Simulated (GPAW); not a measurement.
# As K-edge XANES of zinc-blende (AlAs)₁₋ₓ(InAs)ₓ at x = 0.875, part 3 of 3

Aim: the As K edge in zinc-blende (AlAs)₁₋ₓ(InAs)ₓ at x = 0.875, one member of a composition series.

GPAW 26.7.0; X-ray absorption from dipole matrix elements to empty bands, plane-wave PAW LDA.

So far. Step 5 (Spectrum with XCH, As atom 2): Main maxima below 27 eV (height): 3.4 eV (1.57), 12.4 eV (0.86) and 21.8 eV (0.99). A K edge sees empty p states on the absorber. Step 5 (Spectrum with XCH, As atom 2): The energy difference (zero at 11880 eV) isn't read as a photon energy: for so heavy an absorber the terms left out (the hole's spin, the functional's error) amount to tens of eV or more.

## Step 7: Spectrum with XCH, Al atom 7

The holes are 8.5 Å apart. The excited electron is kept in the cell, where it fills the lowest empty states and screens the hole. After the field has converged, empty bands are computed with the density fixed and the dipole matrix elements are summed.

The absorber has 4 As at 2.50 Å (tetrahedral).

xas.py reads:

```python
import numpy as np
from ase import Atoms
from ase.parallel import parprint, paropen
from gpaw import GPAW, PW, FermiDirac, Mixer, MixerDif, setup_paths
from gpaw.test import gen
setup_paths.insert(0, '.')
gen('Al', name='fch1s', xcname='LDA', corehole=(1, 0, 1), write_xml=True)
from gpaw.mpi import world
world.barrier()

atoms = Atoms('InAsInAsInAsAlAsInAsInAsInAsInAs',
    cell=[[0, 6.008375, 6.008375],
     [6.008375, 0, 6.008375],
     [6.008375, 6.008375, 0]],
    scaled_positions=[[0.0001499, 0.9990782, 0.998639],
     [0.1246203, 0.1251092, 0.1238602],
     [0.0015102, 0.9992305, 0.4991284],
     [0.1207464, 0.1394582, 0.619177],
     [0.0006591, 0.5005762, 0.9999524],
     [0.1208304, 0.6196913, 0.1397846],
     [0.9992527, 0.4998401, 0.5001416],
     [0.1193865, 0.6197488, 0.6203527],
     [0.4994058, 0.0013658, 0.0006262],
     [0.624697, 0.1269114, 0.1244928],
     [0.5002959, 0.9986752, 0.4998829],
     [0.6259361, 0.1227168, 0.625641],
     [0.5004985, 0.5025587, 0.9988011],
     [0.6250968, 0.6263371, 0.125752],
     [0.4988335, 0.4979673, 0.5012583],
     [0.639221, 0.6192791, 0.619392]],
    pbc=True)
atoms.calc = calc = GPAW(legacy_gpaw=True, mode=PW(400, force_complex_dtype=True), xc='LDA', setups={6: 'fch1s'},
    kpts={'size': (3, 3, 3), 'gamma': True}, occupations=FermiDirac(0.1),
    charge=-1, mixer=Mixer(0.1, 5, 50), maxiter=150,
    convergence={'density': 0.0001, 'eigenstates': 1e-6}, txt='scf.txt')
energy = atoms.get_potential_energy() + calc.get_reference_energy()
ef = calc.get_fermi_level()
out = dict(energy=energy, fermi=ef, forces=atoms.get_forces().tolist())
parprint(f'all-electron energy {energy:.4f} eV, Fermi level {ef:.4f} eV')
ev = np.array([[calc.get_eigenvalues(k, s) for k in range(len(calc.get_ibz_k_points()))] for s in range(calc.get_number_of_spins())])
out['homo'], out['lumo'], out['counts'] = ev[ev < ef].max(), ev[ev > ef].min(), sorted(set((ev < ef).sum((0, 2)).tolist()))
out['filled'] = (ev[:, 0] < ef).sum(1).tolist()

from ase.units import Ha
from gpaw.xas import dipole_matrix_elements
nb = int(calc.get_number_of_electrons() / 2) + 221
top, nb = nb, nb + 8 + nb // 12
nscf = calc.fixed_density(kpts={'size': (4, 4, 4), 'gamma': True}, nbands=nb,
    convergence={'bands': top, 'eigenstates': 5e-3}, maxiter=60, txt='nscf.txt')
cell = atoms.cell.array
ops = [cell.T @ U.T @ np.linalg.inv(cell.T) for U in nscf.wfs.kd.symmetry.op_scc]
E = np.arange(-6, 30, 0.1)
fwhm = np.interp(E, [4, 25], [0.9, 3.5])
Y, X, zero, highest = 0, 0, 1e9, 1e9
for spin in range(nscf.get_number_of_spins()):
    wfs = nscf.wfs
    mine = wfs.bd.get_slice()  # this rank's bands
    A = dipole_matrix_elements(wfs.setups[6])
    eps = np.zeros((wfs.kd.nibzkpts, nb))
    d = np.zeros((3, A.shape[1], wfs.kd.nibzkpts, nb), complex)
    for kpt in wfs.kpt_u:
        if kpt.s == spin and 6 in kpt.P_ani:
            eps[kpt.k, mine] = kpt.eps_n * Ha
            d[:, :, kpt.k, mine] = (kpt.weight * wfs.nspins / 2) ** 0.5 * np.inner(A, kpt.P_ani[6])
    world.sum(eps)
    world.sum(d)
    T = np.einsum('amkn,bmkn->abkn', d, d.conj()).real
    T = sum(np.einsum('ai,ijkn,bj->abkn', R, T, R) for R in ops) / len(ops)
    empty = eps > ef
    zero, highest = min(zero, eps[empty].min()), min(highest, eps[:, top - 1].min())
    lines = [(eps, T, empty)] if spin == 0 else lines + [(eps, T, empty)]
for eps, T, empty in lines:
    f = np.einsum('aakn->akn', T).reshape(3, -1)
    x = eps.ravel() - zero
    w = np.interp(x, E, fwhm) / 2.35482
    g = np.exp(-0.5 * ((E[:, None] - x) / w) ** 2) / (w * (2 * np.pi) ** 0.5)
    Y = Y + (f * empty.ravel()) @ g.T
    X = X + (f * ~empty.ravel()) @ g.T
out.update(E=E.round(2).tolist(), xas=Y.tolist(), xes=X.tolist(), zero=zero, valid=highest - zero, nk=len(eps), nb=nb)
for i in range(0, len(E), 10):
    parprint(f'{E[i]:7.2f}', *(f'{v:10.3e}' for v in Y[:, i]))
import json
with paropen('out.json', 'w') as f:
    json.dump(out, f)
```

Started as:

```bash
$ OMP_NUM_THREADS=1 mpirun -n 4 gpaw python xas.py
```

Numbers of over 12 decimals in the logs are rounded to 6 here.

What it wrote:

```text
Input parameters:
  charge: -1
  convergence: {density: 0.0001,
                eigenstates: 1e-06}
  kpts: {gamma: True,
         size: (3, 3, 3)}
  maxiter: 150
  mixer: {backend: pulay,
          beta: 0.1,
          method: separate,
          nmaxold: 5,
          weight: 50}
  mode: {ecut: 400.0,
         force_complex_dtype: True,
         name: pw}
  occupations: {fixmagmom: False,
[...]
*p    :     0.562239
*d    :     0.000000
--------------------------------

Diagonalizing with gridspacing h=0.050

state   all-electron     PAW
-------------------------------
3s:      -0.683483    -0.683641
3p:      -0.437761    -0.437937
*d:                   -0.137096
*f:                   -0.021062
-------------------------------
all-electron energy -1615287.3019 eV, Fermi level 5.3575 eV
[...]
28.00  4.937e-06  4.937e-06  4.936e-06
  29.00  4.874e-06  4.873e-06  4.870e-06
[key lines of the parts left out:]
Converged after 15 iterations.
Dipole moment: (-22.517055, -25.465886, -25.540479) |e|*Ang
Free energy:    -82.645636
Fermi level: 5.35749
```

Run time: 10 min. Hardware: 4 MPI ranks of Arm Neoverse V2, shared host; peak memory 0.98 GiB; 42 min of CPU time.

The Al K spectrum, Al atom 7, excited-electron core hole (neutral cell) (energy from the lowest empty level; intensity scaled to a mean of 1 over the first 20 eV):

| E (eV) | intensity |
| --- | --- |
| -2.0 | 0.00 |
| -1.5 | 0.00 |
| -1.0 | 0.01 |
| -0.5 | 0.21 |
| 0.0 | 0.91 |
| 0.5 | 1.39 |
| 1.0 | 1.51 |
| 1.5 | 1.27 |
| 2.0 | 1.13 |
| 2.5 | 2.27 |
| 3.0 | 2.47 |
| 3.5 | 1.66 |
| 4.0 | 1.23 |
| 4.5 | 0.95 |
| 5.0 | 1.01 |
| 5.5 | 1.04 |
| 6.0 | 0.94 |
| 6.5 | 0.90 |
| 7.0 | 0.94 |
| 7.5 | 0.99 |
| 8.0 | 1.07 |
| 8.5 | 1.17 |
| 9.0 | 1.27 |
| 9.5 | 1.28 |
| 10.0 | 1.19 |
| 10.5 | 1.04 |
| 11.0 | 0.87 |
| 11.5 | 0.70 |
| 12.0 | 0.58 |
| 12.5 | 0.51 |
| 13.0 | 0.50 |
| 13.5 | 0.53 |
| 14.0 | 0.61 |
| 14.5 | 0.69 |
| 15.0 | 0.74 |
| 15.5 | 0.74 |
| 16.0 | 0.70 |
| 16.5 | 0.67 |
| 17.0 | 0.66 |
| 17.5 | 0.69 |
| 18.0 | 0.74 |
| 18.5 | 0.78 |
| 19.0 | 0.80 |
| 19.5 | 0.81 |
| 20.0 | 0.82 |
| 20.5 | 0.83 |
| 21.0 | 0.85 |
| 21.5 | 0.86 |
| 22.0 | 0.86 |
| 22.5 | 0.85 |
| 23.0 | 0.83 |
| 23.5 | 0.82 |
| 24.0 | 0.80 |
| 24.5 | 0.80 |
| 25.0 | 0.78 |
| 25.5 | 0.76 |
| 26.0 | 0.74 |
| 26.5 | 0.71 |
| 27.0 | 0.68 |
| 27.5 | 0.65 |
| 28.0 | 0.64 |

Main maxima below 24 eV (height): 1.0 eV (1.51), 2.8 eV (2.64), 5.3 eV (1.05), 9.3 eV (1.29), 15.2 eV (0.74) and 21.8 eV (0.86). 

The total-energy difference is 1564.50 eV. One term is added: -13.88 eV, since the hole is spin-paired here and a spin-polarised one costs that much less in the free atom (computed apart). The photon energy is then 1550.62 eV. The tabulated edge of the element is 1559 eV. The functional leaves an error in such absolute values: in the free atom LDA prices this hole 7.2 eV below PBE (computed apart), and PBE is itself good to a few eV.

## Step 8: Summary of results

| Item | Value |
| --- | --- |
| absorber and edge | As K, atom 2 of the ground-state input (counted from 1) |
| surroundings | 4 In at 2.60 Å (tetrahedral) |
| highest intensity below 24 eV | 3.4 eV above the zero, height 1.57 |

**Reading.** The As K edge of atom 2, with 4 In at 2.60 Å (tetrahedral), has its highest intensity of the first 24 eV at 3.4 eV above the zero, 1.6 times the mean level of the first 20 eV (Gaussian full width 2.14 eV up to 4 eV, rising linearly to 3.5 eV at 25 eV). The script folds with a Gaussian, whereas the core hole's own line is a Lorentzian, so the onset is too steep and the first peak too high.

[Banner, clock and machine lines of the logs are left out without a mark of their own.]

[Logs are printed without paths, hosts, clocks, repeated set-up lines and the standing remarks that a program may print on its own settings, such as how far it seeks lower states.]

[Hosts, paths, dates, database ids (printed as entryN), source tags and the programs' standing remarks are cut or masked in the printed files.]

[Lists of maxima count a maximum above −3 eV only where it reaches 4 % of the highest in the window and stands out from its surroundings by 2 % of it (1.5 % where it reaches 55 %); shoulders and weaker maxima are passed over, and of the rest the first, up to two pre-edge ones and the few strongest are named.]
